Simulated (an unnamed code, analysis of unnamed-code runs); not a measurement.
# AlAs (F-43m):V_Al (0), patterns of moments

Aim: which arrangement of moments on the neighbours of V_Al in AlAs (F-43m) lies lowest at charge 0? Model: a cell of 64 host atoms with 1 Al taken out, one relaxed structure.

Main program and level: unnamed code; plane-wave PAW DFT, PBE; single point of a defect supercell from a chosen pattern of moments, total moment held.

## 1. The starting structure

The cell holds 63 atoms: 31 Al and 32 As. Its edges and angles: a = 11.456 Å, b = 11.456 Å, c = 11.456 Å, α = 90.0°, β = 90.0°, γ = 90.0°. It derives from AlAs (space group F-43m). Nearest the centre at fractional (0.500, 0.500, 0.500): As46 at 2.46 Å, As31 at 2.46 Å, As53 at 2.47 Å, As8 at 2.47 Å, Al58 at 4.02 Å, Al57 at 4.02 Å, Al59 at 4.02 Å, Al42 at 4.02 Å.

The cell's shortest repeat is 11.5 Å.

## 2. The first start

Dangling bonds can carry their moments parallel or opposed, and an SCF tends to stay where it starts, so several patterns are tried without symmetry.

Starting moments of +1, −1 or 0 μB sit on As46, As31, As53 and As8; their sum is held.

signs.q0_M3.pbe.0/input.yaml

```yaml
crystal:
  lattice:
    - [11.45576723, 0.0, 0.0]
    - [0.0, 0.0, -11.45576723]
    - [0.0, 11.45576723, 0.0]
  atoms:
    - { symbol: Al, position: [-0.00016050495, -0.00015137664, -0.00040340634] }
    - { symbol: Al, position: [-0.00032987596, 0.25005521524, 0.24978543608] }
    - { symbol: Al, position: [0.2500353083, -0.00031303105, 0.24978984783] }
    - { symbol: Al, position: [0.25001994589, 0.25003004609, -0.00057025821] }
    - { symbol: As, position: [0.12499961882, 0.12502357401, 0.37412302654] }
    - { symbol: As, position: [0.12497425134, 0.37438577843, 0.12472542765] }
    - { symbol: As, position: [0.37437167746, 0.12500466109, 0.12475437841] }
    - { symbol: As, position: [0.37549096391, 0.37551680535, 0.37527676368], spin: 0.0 }
    - { symbol: Al, position: [-0.00017823859, -0.00014888777, 0.49956611863] }
    - { symbol: Al, position: [-3.474233e-05, 0.250037818, 0.74938925941] }
    - { symbol: Al, position: [0.25001336398, -2.09068e-06, 0.74938334976] }
    - { symbol: Al, position: [0.25127419521, 0.25129883683, 0.49955054187] }
    - { symbol: As, position: [0.12477020007, 0.12479285666, 0.8746279044] }
    - { symbol: As, position: [0.12484557117, 0.37478849644, 0.62465093486] }
    - { symbol: As, position: [0.37477718594, 0.12488104458, 0.62464941447] }
    - { symbol: As, position: [0.37478064547, 0.37478386224, 0.87455703747] }
    - { symbol: Al, position: [-0.00019134428, 0.49984166874, -0.00043405112] }
    - { symbol: Al, position: [-5.35877e-06, 0.74963577413, 0.24977420979] }
    - { symbol: Al, position: [0.2512657389, 0.49973973615, 0.25102492001] }
    - { symbol: Al, position: [0.25003006203, 0.74963217709, -0.00024855734] }
    - { symbol: As, position: [0.12487883442, 0.6248900802, 0.37452228102] }
    - { symbol: As, position: [0.12478496796, 0.87488964747, 0.12453523412] }
    - { symbol: As, position: [0.37477140008, 0.62488700658, 0.12463438276] }
    - { symbol: As, position: [0.37478205614, 0.87480485349, 0.37453677478] }
    - { symbol: Al, position: [-0.0001643935, 0.49985306251, 0.49958462901] }
    - { symbol: Al, position: [-0.00032708983, 0.74966531818, 0.74939822132] }
    - { symbol: Al, position: [0.25127403464, 0.4998861793, 0.74814519031] }
    - { symbol: Al, position: [0.25127736076, 0.74838772262, 0.49965036199] }
    - { symbol: As, position: [0.12499612041, 0.62530254912, 0.87441116127] }
    - { symbol: As, position: [0.12498612497, 0.87468278519, 0.62502959126] }
    - { symbol: As, position: [0.37550467732, 0.62416162269, 0.62392226302], spin: 0.0 }
    - { symbol: As, position: [0.3743551009, 0.87464333708, 0.87439201279] }
    - { symbol: Al, position: [0.49980530104, -0.00017370214, -0.00042127718] }
    - { symbol: Al, position: [0.49974701659, 0.25129365518, 0.25105005885] }
    - { symbol: Al, position: [0.74962280174, 7.15415e-06, 0.24978119805] }
    - { symbol: Al, position: [0.74961537129, 0.25003423726, -0.00024491879] }
    - { symbol: As, position: [0.62488547741, 0.12489514092, 0.37453618075] }
    - { symbol: As, position: [0.62487156368, 0.37478684429, 0.12463491727] }
    - { symbol: As, position: [0.87487904051, 0.12479552828, 0.12453787672] }
    - { symbol: As, position: [0.874789044, 0.37480459955, 0.37453719958] }
    - { symbol: Al, position: [0.49983058024, -0.00014486155, 0.49958548717] }
    - { symbol: Al, position: [0.49989844378, 0.25129919327, 0.74813650457] }
    - { symbol: Al, position: [0.74964101803, -0.00031046298, 0.74939556551] }
    - { symbol: Al, position: [0.74836672668, 0.25131580688, 0.49966231324] }
    - { symbol: As, position: [0.62528277763, 0.12500081006, 0.87442075557] }
    - { symbol: As, position: [0.62413908781, 0.37554475962, 0.62391526019], spin: 1.0 }
    - { symbol: As, position: [0.8746547843, 0.12500998757, 0.62503634676] }
    - { symbol: As, position: [0.87461939711, 0.37437573321, 0.87440091188] }
    - { symbol: Al, position: [0.4998253235, 0.49984047136, -0.00039506345] }
    - { symbol: Al, position: [0.4999061745, 0.74837570752, 0.25105497888] }
    - { symbol: Al, position: [0.74836121391, 0.49992438842, 0.25105156604] }
    - { symbol: Al, position: [0.74963537609, 0.74966319306, -0.00055468383] }
    - { symbol: As, position: [0.62413875599, 0.62414974372, 0.37531077234], spin: 0.0 }
    - { symbol: As, position: [0.62527284378, 0.87468051845, 0.12475566914] }
    - { symbol: As, position: [0.87465675525, 0.62529601632, 0.12475197632] }
    - { symbol: As, position: [0.87465187159, 0.87466475281, 0.37410607754] }
    - { symbol: Al, position: [0.49980485454, 0.74839299472, 0.74813279263] }
    - { symbol: Al, position: [0.74836322339, 0.49982393526, 0.74812726947] }
    - { symbol: Al, position: [0.74838381951, 0.74839786579, 0.49952857917] }
    - { symbol: As, position: [0.62488569709, 0.6249080477, 0.87456742714] }
    - { symbol: As, position: [0.62488992125, 0.87481983843, 0.6246343141] }
    - { symbol: As, position: [0.87480272029, 0.62491414793, 0.62463796327] }
    - { symbol: As, position: [0.87488504559, 0.87490537269, 0.87465030076] }
  host:
    repeats: [2, 2, 2]
    atoms:
      - { symbol: Al, position: [0.0, 0.0, 0.0] }
      - { symbol: Al, position: [0.0, 0.5, 0.5] }
      # ... 6 more atoms of the perfect host
  symmetry: { detect: false }
basis:
  ecutwfc: 420
  xc_grid: 2
hamiltonian:
  xc: pbe
kpoints:
  mp_grid: { grid: [1, 1, 1] }
magnetization:
  spin_polarized: true
  initial_magnetization: 1
  spin_locking: { lock_magnetization: hard }
scf:
  occupations: { method: fermi_dirac, width: 0.01 }
  max_iter: 60
  lower_state_search: "off"
output:
  forces: true
```

The run is started by

```bash
> dft run input.yaml --threads 4 --pin off --max-ram 14131MiB --backend cpu --events-out ev --progress --plain --runs-dir out
```

Numbers of over 12 decimals in the logs are rounded to 6 here.

The log of the run:

```text
[... repeated set-up lines and file paths are left out, and long positions are rounded to six places ...]
Engine: dft, aarch64-unknown-linux-gnu
Pseudopotentials: kind: paw
Pseudopotential: Al, paw, valence charge 3, recommended cutoff 420 eV (normal), Al.paw
Pseudopotential: As, paw, valence charge 15, recommended cutoff 420 eV (normal), As.paw
Functional definition: PBE
  parameter kappa = 0.804
  parameter beta = 0.066725
  exchange = pbe_x(kappa = kappa, mu = beta*pi^2/3)
  correlation = pbe_c(beta = beta)
Crystal: 63 atoms, lattice volume = 1503.393 Å³
Basis set: ecut = 420 eV, 29423 PW (Γ), exchange–correlation on 160×160×160 points (8 copies of the dense FFT grid, shifted against one another)
Bands: 350, of which v1, the nominal top of the filled ones, is band 287 counted from 1 (286 counted from 0)
Symmetry: 1 space group operations
k-points: 1
Non-local potential: Al, projectors of the file, l = 0: 2, l = 1: 2, l = 2: 1
Non-local potential: As, projectors of the file, l = 0: 2, l = 1: 2, l = 2: 3, l = 3: 1
PAW form: soft (Blöchl's): semilocal exchange-correlation on the pseudo side does not see the compensation charge
PAW one-centre angular grid: Al, 110 points (default); XC on 64 Gauss nodes
PAW one-centre angular grid: As, 590 points (default); XC on 64 Gauss nodes
Initial density: superposition of atomic densities (chi_scale 0.1, normalization cell)
Starting moments: Σ|m| = 1 μB on 1 of 63 sites
Initial wavefunctions: pseudopotential atomic-orbital guess
Functional: x = pbe(κ = 0.804, μ = 0.219515), c = pbe(β = 0.066725)
SCF iter   1: F=—  HF=-172088.803439 eV  |F-HF|=—  |Δ(HF+E_count)|=         —  Δρ=2.10e-2 (↑2.10e-2 ↓2.08e-2)  dr2=2.85e1  dr2_m=1.22e0  M=1.000 μB ∫|m|=1.029 μB  β_m=0.30  ethr=3.10e-3  ⟨swp⟩=5.0  Hψ=2450  notcnv=0  defer=69
preconditioner: auto → Kerker (q_TF=auto, 2.323 Å⁻¹)  [metal: Δε(μ)=0.000 eV  Ē_g=8.493 eV  σ=0.010 eV  W_gap=0.01  n_scr=304 (ndim 8)  ℏωp=15.2 eV  f_vac=0.000  D(μ)=100.28/eV (n_scr^D=1044)]
spin=Collinear: Kerker preconditioning applied to the charge; magnetization (m = ρ↑ − ρ↓) channel mixes plain (no charge-response kernel on spin).
SCF iter   2: F=—  HF=-172086.331712 eV  |F-HF|=—  |Δ(HF+E_count)|=    2.47e0  Δρ=1.61e-2 (↑1.61e-2 ↓1.60e-2)  dr2=1.74e1  dr2_m=6.06e-1  M=1.000 μB ∫|m|=1.046 μB  β_m=0.65  ethr=3.10e-3  ⟨swp⟩=1.0  Hψ=806  notcnv=0  defer=99
SCF iter   3: F=—  HF=-172082.427154 eV  |F-HF|=—  |Δ(HF+E_count)|=    3.90e0  Δρ=2.83e-3 (↑2.83e-3 ↓2.75e-3)  dr2=6.88e-1  dr2_m=6.29e-3  M=1.000 μB ∫|m|=1.159 μB  β_m=0.62  ethr=3.04e-3  ⟨swp⟩=2.0  Hψ=846  notcnv=0  defer=101
SCF iter   4: F=—  HF=-172082.374407 eV  |F-HF|=—  |Δ(HF+E_count)|=   5.27e-2  Δρ=2.14e-3 (↑2.12e-3 ↓2.14e-3)  dr2=6.00e-1  dr2_m=5.99e-3  M=1.000 μB ∫|m|=1.206 μB  β_m=0.81  ethr=1.20e-4  ⟨swp⟩=2.0  Hψ=1164  notcnv=0  defer=116
SCF iter   5: F=—  HF=-172082.543048 eV  |F-HF|=—  |Δ(HF+E_count)|=   1.69e-1  Δρ=2.69e-3 (↑2.39e-3 ↓2.69e-3)  dr2=1.31e0  dr2_m=3.04e-3  M=1.000 μB ∫|m|=1.276 μB  β_m=0.68  ethr=1.05e-4  ⟨swp⟩=2.0  Hψ=804  notcnv=0  defer=116
SCF iter   6: F=—  HF=-172082.522023 eV  |F-HF|=—  |Δ(HF+E_count)|=   2.10e-2  Δρ=1.44e-3 (↑1.24e-3 ↓1.44e-3)  dr2=2.03e-1  dr2_m=1.18e-2  M=1.000 μB ∫|m|=1.780 μB  β_m=0.84  ethr=1.05e-4  ⟨swp⟩=2.0  Hψ=738  notcnv=0  defer=116
SCF iter   7: F=—  HF=-172082.583097 eV  |F-HF|=—  |Δ(HF+E_count)|=   6.11e-2  Δρ=1.19e-3 (↑1.19e-3 ↓7.50e-4)  dr2=5.16e-2  dr2_m=1.09e-2  M=1.000 μB ∫|m|=2.245 μB  β_m=0.89  ethr=3.54e-5  ⟨swp⟩=2.0  Hψ=944  notcnv=0  defer=116
SCF iter   8: F=—  HF=-172082.614594 eV  |F-HF|=—  |Δ(HF+E_count)|=   3.15e-2  Δρ=5.53e-4 (↑5.30e-4 ↓5.53e-4)  dr2=7.39e-3  dr2_m=3.56e-3  M=1.000 μB ∫|m|=2.491 μB  β_m=0.94  ethr=9.00e-6  ⟨swp⟩=3.0  Hψ=1011  notcnv=0  defer=116
[...]
SCF iter  15: F=—  HF=-172082.638110 eV  |F-HF|=—  |Δ(HF+E_count)|=   1.11e-5  Δρ=1.53e-5 (↑1.53e-5 ↓1.04e-5)  dr2=7.87e-6  dr2_m=1.77e-6  M=1.000 μB ∫|m|=2.657 μB  β_m=0.87  ethr=2.67e-8  ⟨swp⟩=3.0  Hψ=1078  notcnv=0  defer=116
SCF iter  16: F=—  HF=-172082.638116 eV  |F-HF|=—  |Δ(HF+E_count)|=   5.92e-6  Δρ=6.04e-6 (↑5.32e-6 ↓6.04e-6)  dr2=3.31e-6  dr2_m=2.22e-7  M=1.000 μB ∫|m|=2.654 μB  β_m=0.83  ethr=1.37e-9  ⟨swp⟩=3.0  Hψ=1312  notcnv=0  defer=116
SCF iter  17: F=—  HF=-172082.638116 eV  |F-HF|=—  |Δ(HF+E_count)|=   4.85e-7  Δρ=2.37e-6 (↑1.84e-6 ↓2.37e-6)  dr2=3.64e-7  dr2_m=3.80e-8  M=1.000 μB ∫|m|=2.655 μB  β_m=0.87  ethr=5.77e-10  ⟨swp⟩=2.0  Hψ=1073  notcnv=0  defer=116
SCF iter  18: F=—  HF=-172082.638117 eV  |F-HF|=—  |Δ(HF+E_count)|=   2.02e-7  Δρ=1.29e-6 (↑8.09e-7 ↓1.29e-6)  dr2=1.28e-7  dr2_m=1.03e-8  M=1.000 μB ∫|m|=2.655 μB  β_m=0.79  ethr=6.35e-11  ⟨swp⟩=2.0  Hψ=1076  notcnv=0  defer=116
iter 19 did not close the SCF: its close was put off for a magnetic moment that had not settled (scf_convergence_deferred on its scf_iter line)
SCF iter  19: F=-172082.638117 eV  HF=-172082.638117 eV  |F-HF|=1.22e-8  |Δ(HF+E_count)|=   2.98e-8  Δρ=5.90e-7 (↑5.90e-7 ↓2.91e-7)  dr2=1.63e-8  dr2_m=1.82e-9  M=1.000 μB ∫|m|=2.655 μB  β_m=0.71  ethr=1.75e-11  ⟨swp⟩=3.5  Hψ=1850  notcnv=0
iter 20 did not close the SCF: its close was put off for a magnetic moment that had not settled (scf_convergence_deferred on its scf_iter line)
SCF iter  20: F=-172082.638117 eV  HF=-172082.638117 eV  |F-HF|=1.05e-9  |Δ(HF+E_count)|=   1.22e-9  Δρ=3.74e-7 (↑2.44e-7 ↓3.74e-7)  dr2=4.93e-9  dr2_m=1.09e-9  M=1.000 μB ∫|m|=2.655 μB  β_m=0.84  ethr=2.84e-12  ⟨swp⟩=1.0  Hψ=1785  notcnv=0
SCF iter  21: F=-172082.638117 eV  HF=-172082.638117 eV  |F-HF|=8.15e-10  |Δ(HF+E_count)|=   3.84e-9  Δρ=1.43e-7 (↑1.43e-7 ↓8.37e-8)  dr2=8.17e-10  dr2_m=1.18e-10  M=1.000 μB ∫|m|=2.655 μB  ethr=1.00e-12  ⟨swp⟩=1.0  Hψ=1790  notcnv=0
SCF 1 converged in 21 iterations: F = -172082.638117 eV  dr2 = 8.17e-10
[...]
SCF converged after 21 iterations
Stability checked in part: among states of this total moment the steps that led to this state did not find it unstable. No probe was made; neither looks for a lower state of another moment (fixed_total_moment; see scf.lower_state_search)
Magnetization: 1.0000 μB (287.0000 up, 286.0000 down)
Absolute magnetization: 2.6572 μB (∫|ρ↑−ρ↓|, with the PAW one-centre terms)
Spin contamination: 1.0065 ħ² per cell (⟨S²⟩ above its minimum at these occupations)
Per-site moments (μB) at R_I (Å): [(0.000181888, 1.022674), (-0.00106573, 1.021416), (6.1008044268109777e-5, 1.021399), [... 60 left out ...]
Free energy (F): -172082.638117 eV
Harris-Foulkes:  -172082.638117 eV  (|F-HF|=8.15e-10)
Internal energy: -172082.638115 eV  (E = F + TS)
E sigma→0 (E₀):  -172082.638116 eV
Entropy (-TS):   -0.000002 eV (-0.000 meV/atom)
Fermi energy:    6.174683 (↑ 6.162059, ↓ 6.201676) eV
--- Per-component energies (eV) ---
  E_band       = -8780.504573
  E_kinetic    = 4008.240031
  E_local      = -68652.928632  (includes V_loc(G=0)·N_el)
  E_nonlocal   = -21133.788674
  E_hartree    = 36566.865422
  E_xc         = -3754.396249
  E_vxc        = -3418.700312  (∫ρ·V_xc dr)
  E_paw        = -73231.352617  (= ΣΔE_a)
  E_vpaw       = 7282.942086  (= ΣTr[D̂ρ^β])
  E_aug_tail   = 0.000216  (compensation charges beyond the density's cutoff)
  E_ewald      = -45885.277612
  E_smearing   = -0.000002  (= −TS)
  E_closure    = 0.000000  (closes the sum)
  Σ components = -172082.638117   (vs F -172082.638117, Δ=0.00e0)
--- Forces (eV/Å), atoms counted from 1 ---
  atom   1  Al     0.00133598    -0.00186713     0.00166825
  atom   2  Al     0.00055755     0.00102994    -0.00076896
  [... 5 atoms left out ...]
  atom   8  As     0.02775094     0.01252411    -0.01243327
  [... 18 atoms left out ...]
  atom  27  Al    -0.00064750     0.00079706     0.02820283
  [... 3 atoms left out ...]
  atom  31  As    -0.04761576     0.04791364    -0.04801720
  [... 10 atoms left out ...]
  atom  42  Al     0.01531777    -0.01905484    -0.00792338
  [... 1 atom left out ...]
  atom  44  Al    -0.00598266     0.03191117    -0.00647441
  [... 1 atom left out ...]
  atom  46  As    -0.01236958    -0.02790106    -0.01254390
  [... 6 atoms left out ...]
  atom  53  As    -0.01288068     0.01180561     0.02753384
  [... 3 atoms left out ...]
  atom  57  Al     0.02701890     0.00043678    -0.00060676
  atom  58  Al    -0.00747562    -0.01927839     0.01712602
  atom  59  Al    -0.00844926    -0.01606498     0.01940707
  [... 4 atoms left out ...]
  max |Σ_I F_I| component: 2.01e-6 eV/Å
```

Run time: 53 s. Hardware: 4 threads of Arm Neoverse V1, shared host; peak memory 2.8 GiB; 3.5 min of CPU time.

In the SCF lines HF is the Harris–Foulkes energy and dr2 the Hartree energy of the density residual, in eV; the loop may stop once dr2 is under the threshold and the program's other checks hold. Hψ counts applications of the Hamiltonian.

## 3. All starts

The runs differ in the starting moments and the total held.

```csv
functional,start,total (μB),E = F + TS over the lowest (eV),As46,As31,As53,As8,∫|m| (μB)
PBE,1 0 0 0,1,0.083,0.17,-0.21,0.17,0.17,2.66
PBE,0 1 0 0,1,0.083,0.17,0.17,-0.21,0.17,2.66
PBE,1 0 -1 1,1,0.083,0.17,0.17,-0.21,0.17,2.66
PBE,1 1 1 0,3,0.000,0.23,0.23,0.23,0.23,3.18
PBE,1 1 0 -1,1,0.083,0.17,0.17,0.17,-0.21,2.66
PBE,1 0 1 1,3,0.000,0.23,0.23,0.23,0.23,3.18
```

## 4. Results

| Item | Value |
| --- | --- |
| lowest total moment (PBE) | 3 μB |
| next total moment (PBE) | 1 μB, 0.083 eV higher |

In words: Under PBE the 6 starts end in 2 distinct energies; a total of 3 μB lies lowest, 0.083 eV under 1 μB. In the lowest state the spheres of these neighbours hold 0.92 of the 3 μB, so most of the spin lies outside them or farther off. All runs stand on the structure relaxed at a total moment of 3 μB, which favours that state; relaxing each could change the order of states within some tenths of an eV. Limits: sampling at the zone centre alone can move energies of charged and open-shell states by tenths of an eV or more in cells of this size; PBE makes the gap too small and tends to spread out bound carriers.

[Logs are printed without paths, hosts, clocks, repeated set-up lines and the standing remarks that a program may print on its own settings, such as how far it seeks lower states.]

[Hosts, paths, dates, database ids (printed as entryN), source tags and the programs' standing remarks are cut or masked in the printed files.]

[For some hosts the program warned that the k-mesh of the response run may be too coarse for force constants and the static dielectric constant; such warnings are not shown here.]
